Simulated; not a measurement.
# The perfect GaP wire along [111], 24 atoms a period, H-terminated, part 2 of 3

Aim: is the GaP wire along [111], 24 atoms a period, H-terminated a metal or a semiconductor?

DFT PBE, plane waves, PAW; relaxation of a wire's period (the session's first sound run).

So far. Step 2 (Relaxing the period): The cell's length comes to 9.539 Å with spin left out.

### Step 3. The wire at its relaxed period

This step: DFT PBE, plane waves, PAW; bands of a perfect wire.

At the relaxed period the bands are computed along the axis; those that cross an energy going forward count the channels that a perfect wire would open there.

File input.yaml:

```yaml
crystal:
  lattice:
    - [15.224, 0.0, 0.0]
    - [0.0, 16.386, 0.0]
    - [0.0, 0.0, 9.5394586269]
  atoms:
    - { symbol: Ga, position: [0.302649002, 0.505382085, 0.996089994] }
    - { symbol: Ga, position: [0.43655614, 0.717557012, 0.991192165] }
    - { symbol: P, position: [0.314287575, 0.50872734, 0.247794232] }
    - { symbol: P, position: [0.436975114, 0.308007198, 0.243960643] }
    - { symbol: P, position: [0.434868011, 0.704332657, 0.244035692] }
    - { symbol: P, position: [0.567644733, 0.506068864, 0.257866885] }
    - { symbol: H, position: [0.21502825, 0.690697663, 0.284230694] }
    - { symbol: H, position: [0.650699522, 0.69407793, 0.280130299] }
    - { symbol: H, position: [0.684447659, 0.340077461, 0.280590853] }
    - { symbol: H, position: [0.780122866, 0.482053127, 0.274768323] }
    - { symbol: H, position: [0.239825554, 0.467437603, 0.303776687] }
    - { symbol: H, position: [0.366530037, 0.26370748, 0.305280552] }
    - { symbol: H, position: [0.434143757, 0.78554079, 0.29745964] }
    - { symbol: H, position: [0.508063511, 0.262888165, 0.301335007] }
    - { symbol: Ga, position: [0.301932758, 0.646541723, 0.325509033] }
    - { symbol: Ga, position: [0.43987814, 0.442857095, 0.345011001] }
    - { symbol: Ga, position: [0.567719546, 0.645444012, 0.329415832] }
    - { symbol: Ga, position: [0.698449187, 0.431568675, 0.324545644] }
    - { symbol: P, position: [0.316508888, 0.636113221, 0.577274265] }
    - { symbol: P, position: [0.43580068, 0.431882009, 0.591196912] }
    - { symbol: P, position: [0.564921366, 0.634382819, 0.581125579] }
    - { symbol: P, position: [0.687026519, 0.439597198, 0.577382194] }
    - { symbol: H, position: [0.222654444, 0.42063048, 0.613919366] }
    - { symbol: H, position: [0.307401391, 0.272786405, 0.60822396] }
    - { symbol: H, position: [0.569552559, 0.271068584, 0.613413463] }
    - { symbol: H, position: [0.784169708, 0.623328954, 0.617583587] }
    - { symbol: H, position: [0.238862732, 0.601526948, 0.634582953] }
    - { symbol: H, position: [0.310499421, 0.71494133, 0.638611965] }
    - { symbol: H, position: [0.563664515, 0.714943497, 0.637092597] }
    - { symbol: H, position: [0.763088209, 0.399578507, 0.630806627] }
    - { symbol: Ga, position: [0.301042146, 0.363758106, 0.657904635] }
    - { symbol: Ga, position: [0.440699613, 0.566301069, 0.67835399] }
    - { symbol: Ga, position: [0.565689756, 0.362156602, 0.662726105] }
    - { symbol: Ga, position: [0.699560889, 0.575465575, 0.658863926] }
    - { symbol: P, position: [0.314208609, 0.369014666, 0.910749843] }
    - { symbol: P, position: [0.432564829, 0.575031877, 0.924541248] }
    - { symbol: P, position: [0.556815322, 0.369899786, 0.914438607] }
    - { symbol: P, position: [0.682575393, 0.568945187, 0.910624825] }
    - { symbol: H, position: [0.215779673, 0.547726947, 0.946691001] }
    - { symbol: H, position: [0.348591086, 0.757915471, 0.941510544] }
    - { symbol: H, position: [0.436926891, 0.198994724, 0.951033778] }
    - { symbol: H, position: [0.528820378, 0.752003815, 0.947149047] }
    - { symbol: H, position: [0.238906361, 0.327783095, 0.964195278] }
    - { symbol: H, position: [0.632544964, 0.330625852, 0.970368165] }
    - { symbol: H, position: [0.689096651, 0.648721173, 0.967916927] }
    - { symbol: H, position: [0.759082931, 0.534417869, 0.971971851] }
    - { symbol: Ga, position: [0.434598752, 0.291022758, 0.992208664] }
    - { symbol: Ga, position: [0.555413631, 0.503895637, 0.011675562] }
kpoints:
  mp_grid: { grid: [1, 1, 9] }
  band_path: { path: ["Γ", Z], npoints: 90 }
scf:
  occupations: { method: fermi_dirac, width: 0.05 }
hamiltonian:
  xc: pbe
output:
  dos: { e_range: [-5, 4] }
  write_potential: true
  write_density: true
  volumetric_format: npy
```

The run is started by

```
dft run input.yaml --threads 4 --pin off --max-ram 16384MiB --backend cpu --events-out ev --progress --plain --runs-dir out
```

Numbers of over 12 decimals in the logs are rounded to 6 here.

Output:

```text
[...]
Crystal: 48 atoms, lattice volume = 2379.718 Å³
Basis set: ecut = 420 eV, 46443 PW (Γ)
Bands: 168, of which v1, the nominal top of the filled ones, is band 120 counted from 1 (119 counted from 0)
Symmetry: 1 space group operations
[...]
k-points: 5 of 9 (time reversal used)
[...]
SCF iter   1: F=—  HF=-54849.950720 eV  |F-HF|=—  |Δ(HF+E_count)|=         —  Δρ=1.68e-3  dr2=1.70e-1  ethr=1.77e-3  ⟨swp⟩=8.8  Hψ=4497  notcnv=0  defer=73
[...]
SCF iter   8: F=-54849.938607 eV  HF=-54849.938606 eV  |F-HF|=1.28e-7  |Δ(HF+E_count)|=   5.79e-7  Δρ=1.33e-6  dr2=5.13e-8  ethr=4.17e-11  ⟨swp⟩=19.4  Hψ=5585  notcnv=0
SCF 1 converged in 8 iterations: F = -54849.938607 eV  dr2 = 5.13e-8
[...]
NSCF: frozen V_eff on 91 k-points
WARN: pass on a band path, mesh or list of k-points: the 91 k-points are solved 32 at a time at the most, because the 14.40 GiB of host memory that the pass is priced against does not hold them all with the solver's workspace as planned. The pass can take longer, above all where fewer k-points are solved at a time than the run has threads. As a rule a larger memory budget leaves room for more at once. The budget is what a run with no `--max-ram-frac` typed is planned for, 0.8 of the host's memory or its container's limit. More memory there lifts it, and so does a share over 0.88 that is typed (of such a share the budget is ten elevenths): [rest of the remark cut]
WARN: The output density's exchange-correlation potential varies sharply where the density is thin. Do not read a vacuum level from v_tot or v_xc, or from such a field of the output density. On a cell that repeats whose density bears no net charge and no dipole along the vacuum's axis use v_es (v_loc + v_h of the components); under efield.dipole_correction with no amplitude use v_es + v_field, which holds any externa [...]
SCF converged after 8 iterations
Free energy (F): -54849.938607 eV
[...]
Internal energy: -54849.938607 eV  (E = F + TS)
E sigma→0 (E₀):  -54849.938607 eV
Fermi energy:    -1.385732 eV
[...]
--- Band table (eV; the first three rows and the last of 5) ---
  k-point 0: bands = [... 116 lower, -3.6899, -3.4092, -3.4079, -3.0218, 0.3850, 0.3911, 0.3916, 0.6805, ... 44 higher]
  k-point 1: bands = [... 116 lower, -3.6803, -3.4164, -3.4047, -3.0745, 0.3726, 0.3908, 0.4134, 0.6246, ... 44 higher]
  k-point 2: bands = [... 116 lower, -3.6898, -3.4234, -3.4140, -3.2251, 0.3711, 0.3866, 0.4427, 0.5534, ... 44 higher]
  k-point 4: bands = [... 116 lower, -3.7085, -3.5414, -3.4958, -3.4299, 0.3584, 0.3669, 0.5240, 0.5448, ... 44 higher]
```

Elapsed: 25 min, on 4 threads of Arm Neoverse V1, shared host; peak memory 12 GiB.

This step gave:

| Property | Result |
| --- | --- |
| band gap | 3.380 eV |

The electronic bands at the labelled points (eV, zero at the Fermi level; v1 is the highest filled band, c1 the lowest empty one):

| point | v4 | v3 | v2 | v1 | c1 | c2 | c3 | c4 |
| --- | --- | --- | --- | --- | --- | --- | --- | --- |
| Γ | -2.30 | -2.02 | -2.02 | -1.64 | 1.77 | 1.78 | 1.78 | 2.07 |
| halfway | -2.31 | -2.04 | -2.03 | -1.89 | 1.75 | 1.78 | 1.82 | 1.93 |
| Z | -2.32 | -2.14 | -2.14 | -2.04 | 1.75 | 1.75 | 1.92 | 1.95 |

The gap is 3.38 eV, with spin left out.

The path shows an indirect gap of 3.38 eV (valence top at Γ, conduction bottom between Γ and Z). The least direct gap is 3.41 eV.

### Step 4. At a strained period, period over the relaxed period 0.96, k-mesh 1×1×7

This step: DFT PBE, plane waves, PAW; relaxation at a fixed period.

The period is set to 0.96 times the relaxed one and the atoms relax within it: strain changes bond lengths and angles, which shifts the bands against each other. Against the first PBE run of this kind, the mesh along the wire has 7 points against 9.

The cell differs from the one that the last finished run ended in (c 9.539 → 9.158 Å).

Changes to input.yaml since step 3:

```diff
@@ -4,3 +4,3 @@
     - [0.0, 16.386, 0.0]
-    - [0.0, 0.0, 9.5394586269]
+    - [0.0, 0.0, 9.1578802818]
   atoms:
@@ -55,3 +55,3 @@
 kpoints:
-  mp_grid: { grid: [1, 1, 9] }
+  mp_grid: { grid: [1, 1, 7] }
   band_path: { path: ["Γ", Z], npoints: 90 }
@@ -61,6 +61,6 @@
   xc: pbe
+relax:
+  max_steps: 40
+  f_tol: 0.02
 output:
-  dos: { e_range: [-5, 4] }
-  write_potential: true
-  write_density: true
-  volumetric_format: npy
+  stress: true
```

Output:

```text
Warning: output.stress: scf.convergence.dr2_threshold = 1e-7 eV (the SCF's general default) is looser than the 4.8e-9 eV advised for a printed stress (1e-10 eV for each atom of the cell: 48). What an SCF threshold leaves in a stress goes as its square root, and in the free energy as the threshold itself, and one threshold admits the most on a small cell: [figures from the program's tests cut] Every solve of this run  [...]
[...]
Crystal: 48 atoms, lattice volume = 2284.529 Å³
Basis set: ecut = 420 eV, 44735 PW (Γ), exchange–correlation on 216×240×128 points (8 copies of the dense FFT grid, shifted against one another)
Bands: 168, of which v1, the nominal top of the filled ones, is band 120 counted from 1 (119 counted from 0)
Symmetry: 1 space group operations
[...]
k-points: 4 of 7 (time reversal used)
[...]
SCF iter   1: F=—  HF=-54849.455554 eV  |F-HF|=—  |Δ(HF+E_count)|=         —  Δρ=1.74e-3  dr2=1.85e-1  ethr=1.77e-3  ⟨swp⟩=10.0  Hψ=3913  notcnv=0  defer=61
[...]
SCF iter   6: F=-54849.430408 eV  HF=-54849.430403 eV  |F-HF|=4.98e-6  |Δ(HF+E_count)|=   4.59e-5  Δρ=1.66e-5  dr2=5.06e-6  ethr=4.17e-9  ⟨swp⟩=5.0  Hψ=2363  notcnv=0
SCF 1 converged in 6 iterations: F = -54849.430408 eV  dr2 = 5.06e-6
[...]
relax step   1: F+E_penalty+E_count = -54849.43040805 eV  Δ(F+E_penalty+E_count) = +0.000e0 eV  max|allowed force component| = 5.771e-1 eV/Å  Δτ_max = 0.0000 Å  (6 SCF iters, dr2 threshold 1.00e-5 eV, accepted)
[...]
SCF iter   6: F=-54849.713900 eV  HF=-54849.713901 eV  |F-HF|=1.25e-6  |Δ(HF+E_count)|=   3.44e-6  Δρ=1.16e-5  dr2=4.88e-6  ethr=8.67e-9  ⟨swp⟩=5.0  Hψ=1942  notcnv=0
SCF 2 converged in 6 iterations: F = -54849.713900 eV  dr2 = 4.88e-6
relax step   2: F+E_penalty+E_count = -54849.71390022 eV  Δ(F+E_penalty+E_count) = -2.835e-1 eV  max|allowed force component| = 2.493e-1 eV/Å  Δτ_max = 0.1211 Å  (6 SCF iters, dr2 threshold 2.08e-5 eV, accepted)
SCF iter   1: F=—  HF=-54849.767124 eV  |F-HF|=—  |Δ(HF+E_count)|=         —  Δρ=2.42e-3  dr2=7.58e-2  ethr=3.28e-4  ⟨swp⟩=4.5  Hψ=1297  notcnv=0  defer=153
[...]
SCF iter   6: F=-54849.754506 eV  HF=-54849.754506 eV  |F-HF|=3.18e-7  |Δ(HF+E_count)|=   1.24e-6  Δρ=6.53e-6  dr2=1.06e-6  ethr=1.62e-9  ⟨swp⟩=5.0  Hψ=2217  notcnv=0
SCF 3 converged in 6 iterations: F = -54849.754506 eV  dr2 = 1.06e-6
relax step   3: F+E_penalty+E_count = -54849.75450616 eV  Δ(F+E_penalty+E_count) = -4.061e-2 eV  max|allowed force component| = 3.982e-2 eV/Å  Δτ_max = 0.0564 Å  (6 SCF iters, dr2 threshold 3.89e-6 eV, accepted)
[...]
relax step   4: F+E_penalty+E_count = -54849.75801923 eV  Δ(F+E_penalty+E_count) = -3.513e-3 eV  max|allowed force component| = 2.121e-2 eV/Å  Δτ_max = 0.0220 Å  (7 SCF iters, accepted)
SCF iter   1: F=—  HF=-54849.759570 eV  |F-HF|=—  |Δ(HF+E_count)|=         —  Δρ=5.78e-4  dr2=4.65e-3  ethr=1.97e-5  ⟨swp⟩=2.8  Hψ=1102  notcnv=0  defer=155
[...]
SCF iter   6: F=-54849.759008 eV  HF=-54849.759008 eV  |F-HF|=2.47e-10  |Δ(HF+E_count)|=   1.14e-8  Δρ=1.24e-6  dr2=4.28e-8  ethr=4.17e-11  ⟨swp⟩=5.0  Hψ=2296  notcnv=0
SCF 5 converged in 6 iterations: F = -54849.759008 eV  dr2 = 4.28e-8
relax step   5: F+E_penalty+E_count = -54849.75900779 eV  Δ(F+E_penalty+E_count) = -9.886e-4 eV  max|allowed force component| = 5.375e-3 eV/Å  Δτ_max = 0.0158 Å  (6 SCF iters, accepted)
[...]
the band table was solved once a step of the walk had ended and its energy, with any forces and stress, was formed, with the checks that follow a solve (3906 applications of the Hamiltonian). They found nothing against the state; the energy, forces and stress were not computed again (output.eigenvalues in the input reference)
[...]
SCF converged after 6 iterations
Free energy (F): -54849.759008 eV
[...]
Internal energy: -54849.759008 eV  (E = F + TS)
E sigma→0 (E₀):  -54849.759008 eV
Fermi energy:    -1.157023 eV
[...]
--- Forces (eV/Å), atoms counted from 1 ---
  atom   1  Ga     0.00166513    -0.00141404    -0.00533325
  atom   2  Ga     0.00276806    -0.00317740    -0.00227929
  atom   3  P      0.00301778    -0.00004777     0.00041932
  atom   4  P     -0.00124085    -0.00144474    -0.00159002
  atom   5  P     -0.00087697    -0.00079453    -0.00151142
  atom   6  P      0.00045959    -0.00040459     0.00253208
  atom   7  H     -0.00211314     0.00042162    -0.00014430
  atom   8  H     -0.00081602     0.00165212     0.00197725
  atom   9  H      0.00140847     0.00175283     0.00124467
  atom  10  H     -0.00012226    -0.00276608     0.00046360
  atom  11  H     -0.00046643     0.00149230    -0.00102262
  atom  12  H      0.00028273     0.00334264    -0.00129548
  atom  13  H     -0.00135489     0.00244553     0.00103625
  atom  14  H      0.00062866    -0.00001612     0.00070434
  atom  15  Ga    -0.00021785     0.00249620     0.00372394
  atom  16  Ga     0.00498352    -0.00095305     0.00105320
  atom  17  Ga    -0.00207074    -0.00069744    -0.00534398
  atom  18  Ga    -0.00417375    -0.00080566    -0.00234474
  atom  19  P     -0.00066035     0.00174774    -0.00165366
  atom  20  P     -0.00059541    -0.00016317     0.00254543
  atom  21  P     -0.00154199    -0.00263090     0.00038917
  atom  22  P     -0.00024953     0.00109868    -0.00149903
  atom  23  H      0.00075331    -0.00193788     0.00119628
  atom  24  H     -0.00216730     0.00139831     0.00052253
  atom  25  H      0.00184303    -0.00011101     0.00199259
  atom  26  H      0.00141452     0.00163634    -0.00014886
  atom  27  H     -0.00027950    -0.00051810     0.00074267
  atom  28  H      0.00268030    -0.00188513    -0.00121944
  atom  29  H      0.00153883    -0.00034927    -0.00101594
  atom  30  H      0.00280099    -0.00000156     0.00104028
  atom  31  Ga     0.00146613     0.00395874    -0.00228714
  atom  32  Ga    -0.00328116    -0.00388080     0.00107290
  atom  33  Ga     0.00026663     0.00216993    -0.00537454
  atom  34  Ga     0.00227504    -0.00098241     0.00375349
  atom  35  P      0.00115598    -0.00033773    -0.00152106
  atom  36  P      0.00015379     0.00061887     0.00253904
  atom  37  P     -0.00148498     0.00264930     0.00041614
  atom  38  P      0.00184597    -0.00033652    -0.00159707
  atom  39  H     -0.00102579    -0.00155718     0.00194764
  atom  40  H      0.00236434     0.00119872     0.00050115
  atom  41  H      0.00070788    -0.00207967    -0.00015142
  atom  42  H     -0.00214062     0.00031700     0.00120076
  atom  43  H     -0.00144179    -0.00241452     0.00106091
  atom  44  H     -0.00108876    -0.00116838    -0.00105009
  atom  45  H     -0.00031724     0.00051501     0.00070261
  atom  46  H     -0.00301150    -0.00141009    -0.00122877
  atom  47  Ga    -0.00203715    -0.00141195     0.00377153
  atom  48  Ga    -0.00170274     0.00478824     0.00108140
  max |Σ_I F_I| component: 1.91e-5 eV/Å
--- Stress (GPa, compression-positive) ---
       -0.002344      -0.000050       0.000030
       -0.000050      -0.000294      -0.000356
        0.000030      -0.000356       0.622271
  P = ⅓ Tr σ = 0.2065 GPa (2.065 kbar)
--- Band table (eV) ---
  k-point 0: bands = [... 116 lower, -3.5451, -3.3127, -3.3115, -2.7876, 0.6020, 0.6049, 0.6418, 0.7941, ... 44 higher]
  k-point 1: bands = [... 116 lower, -3.5336, -3.3352, -3.2900, -2.8556, 0.5735, 0.5790, 0.6476, 0.7783, ... 44 higher]
  k-point 2: bands = [... 116 lower, -3.5629, -3.3484, -3.2929, -3.0582, 0.5748, 0.5899, 0.6610, 0.7709, ... 44 higher]
  k-point 3: bands = [... 116 lower, -3.5280, -3.3494, -3.3334, -3.3301, 0.6142, 0.6442, 0.6859, 0.7316, ... 44 higher]
--- Relaxed structure (5 steps of the walk, 5 accepted, 0 SCFs on fresh bases) ---
  F+E_penalty+E_count = -54849.75900779 eV   max|allowed force component| = 5.375e-3 eV/Å
  atoms:
    - { symbol: Ga, position: [0.300154, 0.503722, 0.992716] }
    - { symbol: Ga, position: [0.435832, 0.719719, 0.984324] }
    - { symbol: P, position: [0.311987, 0.509730, 0.251615] }
    - { symbol: P, position: [0.435905, 0.306381, 0.249581] }
    - { symbol: P, position: [0.433155, 0.707671, 0.245182] }
    - { symbol: P, position: [0.568593, 0.507202, 0.262596] }
    - { symbol: H, position: [0.213001, 0.692102, 0.275064] }
    - { symbol: H, position: [0.648955, 0.696122, 0.266640] }
    - { symbol: H, position: [0.684049, 0.340488, 0.268929] }
    - { symbol: H, position: [0.780983, 0.481384, 0.259340] }
    - { symbol: H, position: [0.239502, 0.468663, 0.316885] }
    - { symbol: H, position: [0.365188, 0.265110, 0.318832] }
    - { symbol: H, position: [0.433034, 0.787718, 0.305953] }
    - { symbol: H, position: [0.506918, 0.263395, 0.314233] }
    - { symbol: Ga, position: [0.299349, 0.648995, 0.323791] }
    - { symbol: Ga, position: [0.439604, 0.443419, 0.343358] }
    - { symbol: Ga, position: [0.567428, 0.648288, 0.326039] }
    - { symbol: Ga, position: [0.700806, 0.431056, 0.317690] }
    - { symbol: P, position: [0.315527, 0.637791, 0.582859] }
    - { symbol: P, position: [0.436377, 0.430557, 0.595927] }
    - { symbol: P, position: [0.567000, 0.635741, 0.584944] }
    - { symbol: P, position: [0.690987, 0.439321, 0.578540] }
    - { symbol: H, position: [0.223222, 0.420661, 0.602205] }
    - { symbol: H, position: [0.306413, 0.272378, 0.592880] }
    - { symbol: H, position: [0.572331, 0.271460, 0.599932] }
    - { symbol: H, position: [0.786489, 0.624271, 0.608426] }
    - { symbol: H, position: [0.239901, 0.602180, 0.647405] }
    - { symbol: H, position: [0.312451, 0.715317, 0.652139] }
    - { symbol: H, position: [0.564958, 0.714600, 0.650200] }
    - { symbol: H, position: [0.765659, 0.399390, 0.639314] }
    - { symbol: Ga, position: [0.299405, 0.362081, 0.651065] }
    - { symbol: Ga, position: [0.441355, 0.566248, 0.676700] }
    - { symbol: Ga, position: [0.568482, 0.360980, 0.659352] }
    - { symbol: Ga, position: [0.703137, 0.576333, 0.657157] }
    - { symbol: P, position: [0.311976, 0.365962, 0.911924] }
    - { symbol: P, position: [0.431036, 0.575235, 0.929273] }
    - { symbol: P, position: [0.557041, 0.367554, 0.918264] }
    - { symbol: P, position: [0.684626, 0.568906, 0.916219] }
    - { symbol: H, position: [0.214755, 0.545286, 0.933199] }
    - { symbol: H, position: [0.348740, 0.758933, 0.926111] }
    - { symbol: H, position: [0.436649, 0.196656, 0.941916] }
    - { symbol: H, position: [0.528595, 0.751503, 0.935413] }
    - { symbol: H, position: [0.237452, 0.325800, 0.972716] }
    - { symbol: H, position: [0.631585, 0.329770, 0.983473] }
    - { symbol: H, position: [0.689189, 0.647567, 0.980750] }
    - { symbol: H, position: [0.758451, 0.532663, 0.985509] }
    - { symbol: Ga, position: [0.433627, 0.287715, 0.990533] }
    - { symbol: Ga, position: [0.555033, 0.503404, 0.010020] }
```

It took 26 min on 4 threads; peak memory 11 GiB; 1.7 h of CPU time.

The steps of the relaxation:

| step | energy less that of the first step (eV) | largest force component (eV/Å) |
| --- | --- | --- |
| 1 | 0.0000 | 0.5771 |
| 2 | -0.2835 | 0.2493 |
| 3 | -0.3241 | 0.0398 |
| 4 | -0.3276 | 0.0212 |
| 5 | -0.3286 | 0.0054 |

The atoms that moved most (Å):

| atom | dx | dy | dz | length |
| --- | --- | --- | --- | --- |
| H10 | 0.013 | -0.011 | -0.141 | 0.142 |
| H40 | 0.002 | 0.017 | -0.141 | 0.142 |
| H24 | -0.015 | -0.007 | -0.141 | 0.141 |
| H39 | -0.016 | -0.040 | -0.124 | 0.131 |
| H8 | -0.027 | 0.033 | -0.124 | 0.131 |
| H25 | 0.042 | 0.006 | -0.123 | 0.131 |
| H12 | -0.020 | 0.023 | 0.124 | 0.128 |
| H46 | -0.010 | -0.029 | 0.124 | 0.128 |

Numbers from this step:

```yaml
band_gap: 3.355 eV
```

The electronic bands at the labelled points (eV, zero at the Fermi level; v1 is the highest filled band, c1 the lowest empty one):

| point | v4 | v3 | v2 | v1 | c1 | c2 | c3 | c4 |
| --- | --- | --- | --- | --- | --- | --- | --- | --- |
| Γ | -2.39 | -2.16 | -2.15 | -1.63 | 1.76 | 1.76 | 1.80 | 1.95 |
| halfway | -2.39 | -2.19 | -2.13 | -1.84 | 1.73 | 1.74 | 1.82 | 1.93 |
| Z | -2.44 | -2.20 | -2.20 | -2.19 | 1.79 | 1.79 | 1.88 | 1.91 |

The gap is 3.36 eV, against 3.38 eV under PBE at the relaxed period.

(Continued in part 3 of 3.)

[Logs are printed without paths, hosts, clocks, repeated set-up lines and the standing remarks that a program may print on its own settings, such as how far it seeks lower states.]

[Hosts, paths, dates, database ids (printed as entryN), source tags and the programs' standing remarks are cut or masked in the printed files.]
